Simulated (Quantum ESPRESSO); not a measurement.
# Carriers in AlN (4H polytype, cell built by hand), part 4 of 6

Wanted: the gap, valleys, effective masses and constant-relaxation-time transport of AlN (4H polytype, cell built by hand).

Quantum ESPRESSO 7.5; DFT PBEsol, scalar-relativistic, plane waves, GBRV ultrasoft pseudopotentials.

So far, gap on the ground-state mesh (eV): step 2 (a first look on a coarse mesh) 3.89; step 3 (relaxation) 4.01. The relaxed cell has a = 3.105, c = 10.056 Å (conventional setting).

**5. Bands over the whole zone**

Transport needs the bands over the whole zone. They are solved at fixed density on 18×18×6 points, with empty bands.

Input file nscf.in:

```
&control
  verbosity = 'high'
   calculation = 'nscf'
   prefix = 'x'
   outdir = './tmp'
   pseudo_dir = './pseudo'
/
&system
  nbnd = 30
   ibrav = 0
   nat = 8
   ntyp = 2
   ecutwfc = 45.0
   ecutrho = 270.0
   occupations = 'fixed'
/
&electrons
  diago_full_acc = .true.
  diago_thr_init = 1.0d-9
   conv_thr = 1.0d-12
   mixing_beta = 0.7
   electron_maxstep = 100
/
ATOMIC_SPECIES
 Al     26.9815  Al.upf
 N      14.0070  N.upf
CELL_PARAMETERS angstrom
     3.104720174    0.000000000    0.000000000
    -1.552360087    2.688766542    0.000000000
     0.000000000    0.000000000   10.056145985
ATOMIC_POSITIONS crystal
 Al     0.666666667   0.333333333  -0.000191186
 Al     0.000000000   0.000000000   0.248735448
 Al     0.333333333   0.666666667   0.499808814
 Al     0.000000000   0.000000000   0.748735448
 N      0.666666667   0.333333333   0.188235592
 N      0.000000000   0.000000000   0.438220146
 N      0.333333333   0.666666667   0.688235592
 N      0.000000000   0.000000000   0.938220146
K_POINTS automatic
 18 18 6 0 0 0
```

Run with:

```console
> OMP_NUM_THREADS=1 mpirun -n 4 pw.x -nk 4 -in nscf.in > nscf.out
```

The log of the run:

```text
[banner, memory and clock lines left out]
Program PWSCF v.7.5

     Atomic positions and unit cell read from directory:
     ./tmp/x.save/

     Message from routine setup:
     using ibrav=0 with symmetry is DISCOURAGED, use correct ibrav instead

     G-vector sticks info

     bravais-lattice index     =            0
     lattice parameter (alat)  =       5.8671  a.u.
     unit-cell volume          =     566.5050 (a.u.)^3
     number of atoms/cell      =            8
     number of atomic types    =            2
     number of electrons       =        32.00
     number of Kohn-Sham states=           30
     kinetic-energy cutoff     =      45.0000  Ry
     charge density cutoff     =     270.0000  Ry
     Exchange-correlation= SLA  PW   PSX  PSC
                           (   1   4  10   8   0   0   0)

     celldm(1)=   5.867071  celldm(2)=   0.000000  celldm(3)=   0.000000
     celldm(4)=   0.000000  celldm(5)=   0.000000  celldm(6)=   0.000000

     crystal axes: (cart. coord. in units of alat)
               a(1) = (   1.000000   0.000000   0.000000 )
               a(2) = (  -0.500000   0.866025   0.000000 )
               a(3) = (   0.000000   0.000000   3.238986 )

     reciprocal axes: (cart. coord. in units 2 pi/alat)
               b(1) = (  1.000000  0.577350 -0.000000 )
               b(2) = (  0.000000  1.154701  0.000000 )
               b(3) = (  0.000000 -0.000000  0.308739 )

     PseudoPot. # 1 for Al read from file:
     ./pseudo/Al.upf
     Pseudo is Ultrasoft + core correction, Zval =  3.0
     Using radial grid of  893 points,  3 beta functions with:
                l(1) =   0
                l(2) =   1
                l(3) =   2
     Q(r) pseudized with  8 coefficients,  rinner =    0.900   0.900   0.900
                                                       0.900   0.900

     PseudoPot. # 2 for N  read from file:
     ./pseudo/N.upf
     Pseudo is Ultrasoft + core correction, Zval =  5.0
     Using radial grid of  729 points,  4 beta functions with:
                l(1) =   0
                l(2) =   0
                l(3) =   1
                l(4) =   1
     Q(r) pseudized with  8 coefficients,  rinner =    0.900   0.900   0.900

     atomic species   valence    mass     pseudopotential
     Al                3.00    26.98150     Al( 1.00)
     N                 5.00    14.00700     N ( 1.00)

     12 Sym. Ops. (no inversion) found ( 6 have fractional translation)

   Cartesian axes

     site n.     atom                  positions (alat units)
         1        Al     tau(   1) = (   0.5000000   0.2886751  -0.0006192  )
         2        Al     tau(   2) = (   0.0000000   0.0000000   0.8056507  )
         3        Al     tau(   3) = (  -0.0000000   0.5773503   1.6188739  )
         4        Al     tau(   4) = (   0.0000000   0.0000000   2.4251438  )
         5        N      tau(   5) = (   0.5000000   0.2886751   0.6096925  )
         6        N      tau(   6) = (   0.0000000   0.0000000   1.4193890  )
         7        N      tau(   7) = (  -0.0000000   0.5773503   2.2291856  )
         8        N      tau(   8) = (   0.0000000   0.0000000   3.0388822  )

   Crystallographic axes

     site n.     atom                  positions (cryst. coord.)
         1        Al     tau(   1) = (  0.6666667  0.3333333 -0.0001912  )
         2        Al     tau(   2) = (  0.0000000  0.0000000  0.2487354  )
         3        Al     tau(   3) = (  0.3333333  0.6666667  0.4998088  )
         4        Al     tau(   4) = (  0.0000000  0.0000000  0.7487354  )
         5        N      tau(   5) = (  0.6666667  0.3333333  0.1882356  )
         6        N      tau(   6) = (  0.0000000  0.0000000  0.4382201  )
         7        N      tau(   7) = (  0.3333333  0.6666667  0.6882356  )
         8        N      tau(   8) = (  0.0000000  0.0000000  0.9382201  )

     number of k points=   148
                       cart. coord. in units 2pi/alat
        k(    1) = (   0.0000000   0.0000000   0.0000000), wk =   0.0010288
        k(    2) = (   0.0000000   0.0000000   0.0514564), wk =   0.0020576
        k(    3) = (   0.0000000   0.0000000   0.1029129), wk =   0.0020576
        k(    4) = (   0.0000000   0.0000000  -0.1543693), wk =   0.0010288
        k(    5) = (   0.0000000   0.0641500   0.0000000), wk =   0.0061728
        k(    6) = (   0.0000000   0.0641500   0.0514564), wk =   0.0123457
        [...]

                       cryst. coord.
        k(    1) = (   0.0000000   0.0000000   0.0000000), wk =   0.0010288
        k(    2) = (   0.0000000   0.0000000   0.1666667), wk =   0.0020576
        k(    3) = (   0.0000000   0.0000000   0.3333333), wk =   0.0020576
        k(    4) = (   0.0000000   0.0000000  -0.5000000), wk =   0.0010288
        k(    5) = (   0.0000000   0.0555556   0.0000000), wk =   0.0061728
        k(    6) = (   0.0000000   0.0555556   0.1666667), wk =   0.0123457
        [...]

     Dense  grid:    42459 G-vectors     FFT dimensions: (  32,  32, 100)

     Smooth grid:    23253 G-vectors     FFT dimensions: (  25,  25,  90)

     Dynamical RAM for                 wfc:       1.32 MB

     Dynamical RAM for     wfc (w. buffer):       1.32 MB

     Dynamical RAM for           str. fact:       1.30 MB

     Dynamical RAM for           local pot:       0.00 MB

     Dynamical RAM for          nlocal pot:       3.00 MB

     Dynamical RAM for                qrad:       1.26 MB

     Dynamical RAM for          rho,v,vnew:       4.29 MB

     Dynamical RAM for           G-vectors:       2.61 MB

     Dynamical RAM for          h,s,v(r/c):       0.16 MB

     Dynamical RAM for          <psi|beta>:       0.03 MB

     Dynamical RAM for                 psi:       2.64 MB

     Dynamical RAM for                hpsi:       2.64 MB

     Dynamical RAM for                spsi:       2.64 MB

     Dynamical RAM for      wfcinit/wfcrot:       2.66 MB

     Dynamical RAM for           addusdens:      10.85 MB

     The potential is recalculated from file :
     ./tmp/x.save/charge-density

     Starting wfcs are   32 randomized atomic wfcs

     Band Structure Calculation
     Davidson diagonalization with overlap

     Computing kpt #:     1  of    37 on this pool

     Computing kpt #:     2  of    37 on this pool

     Computing kpt #:     3  of    37 on this pool

     Computing kpt #:     4  of    37 on this pool

     Computing kpt #:     5  of    37 on this pool

     Computing kpt #:     6  of    37 on this pool

     Computing kpt #:     7  of    37 on this pool

     Computing kpt #:     8  of    37 on this pool

     Computing kpt #:     9  of    37 on this pool

     Computing kpt #:    10  of    37 on this pool

     Computing kpt #:    11  of    37 on this pool

     Computing kpt #:    12  of    37 on this pool

     Computing kpt #:    13  of    37 on this pool

     Computing kpt #:    14  of    37 on this pool

     Computing kpt #:    15  of    37 on this pool

     Computing kpt #:    16  of    37 on this pool

[...]
Computing kpt #:    30  of    37 on this pool

     Computing kpt #:    31  of    37 on this pool

     Computing kpt #:    32  of    37 on this pool

     Computing kpt #:    33  of    37 on this pool

     Computing kpt #:    34  of    37 on this pool

     Computing kpt #:    35  of    37 on this pool

     Computing kpt #:    36  of    37 on this pool

     Computing kpt #:    37  of    37 on this pool

     ethr =  1.00E-09,  avg # of iterations = 29.9

     End of band structure calculation

          k = 0.0000 0.0000 0.0000 (  2885 PWs)   bands (ev):

    -8.1943  -7.3359  -7.2970  -6.0598   0.8682   3.5127   3.5773   6.2062
     6.2062   6.4513   6.4513   6.5169   6.5169   6.7863   6.7863   6.8781
    10.9306  13.0516  13.3280  13.7150  16.8958  16.9976  17.5961  17.7548
    17.7548  18.3469  18.3469  18.8047  18.8047  19.4259

          k = 0.0000 0.0000 0.0515 (  2897 PWs)   bands (ev):

    -8.1679  -7.5683  -7.0417  -6.1145   0.9646   2.8549   4.2639   6.2152
     6.2152   6.4036   6.4036   6.5662   6.5662   6.7118   6.7757   6.7757
    11.0691  12.7913  13.4873  13.7187  16.8870  16.9444  17.7494  17.7880
    17.7880  18.3038  18.3038  18.8325  18.8325  19.2942

          k = 0.0000 0.0000 0.1029 (  2914 PWs)   bands (ev):

    -8.0894  -7.7852  -6.7607  -6.2679   1.2424   2.2216   4.9829   6.2417
     6.2417   6.2727   6.3397   6.3397   6.6345   6.6345   6.7447   6.7447
    11.4235  12.3595  13.6361  13.7227  16.8673  16.8778  17.8831  17.8831
    18.0976  18.1820  18.1820  18.9350  18.9350  18.9572

          k = 0.0000 0.0000-0.1544 (  2908 PWs)   bands (ev):

    -7.9607  -7.9607  -6.4936  -6.4936   1.6730   1.6730   5.6694   5.6694
     6.2841   6.2841   6.2841   6.2841   6.6962   6.6962   6.6962   6.6962
    11.8826  11.8826  13.7057  13.7057  16.8559  16.8559  18.0248  18.0248
    18.0248  18.0248  18.5265  18.5265  19.1131  19.1131

     [... levels at further points cut ...]
          k = 0.3333 0.5774-0.1544 (  2880 PWs)   bands (ev):

    -5.6224  -5.6224  -5.5909  -5.5909   2.0614   2.0614   2.4895   2.4895
     3.0790   3.0790   3.5611   3.5611   5.4124   5.4124   5.5577   5.5577
    12.3595  12.3595  14.3783  14.3783  15.4192  15.4192  16.8277  16.8277
    18.5508  18.5508  18.8772  18.8772  19.6019  19.6019

     highest occupied, lowest unoccupied level (ev):     6.8781   10.7670

     XML data file, pseudopotentials, collected wavefunctions
```

It took 30 s on 4 MPI ranks of Arm Neoverse V2, shared host; peak memory 0.08 GiB; 2 min of CPU time.

Numbers from this step:

| Quantity | Value |
| --- | --- |
| gap on the band mesh | 3.889 eV |

(Continued in part 5 of 6.)

[Launcher and loader lines and one remark on files are left out of these logs.]

[Logs are printed without paths, hosts, clocks, repeated set-up lines and the standing remarks that a program may print on its own settings, such as how far it seeks lower states.]

[Hosts, paths, dates, database ids (printed as entryN), source tags and the programs' standing remarks are cut or masked in the printed files.]
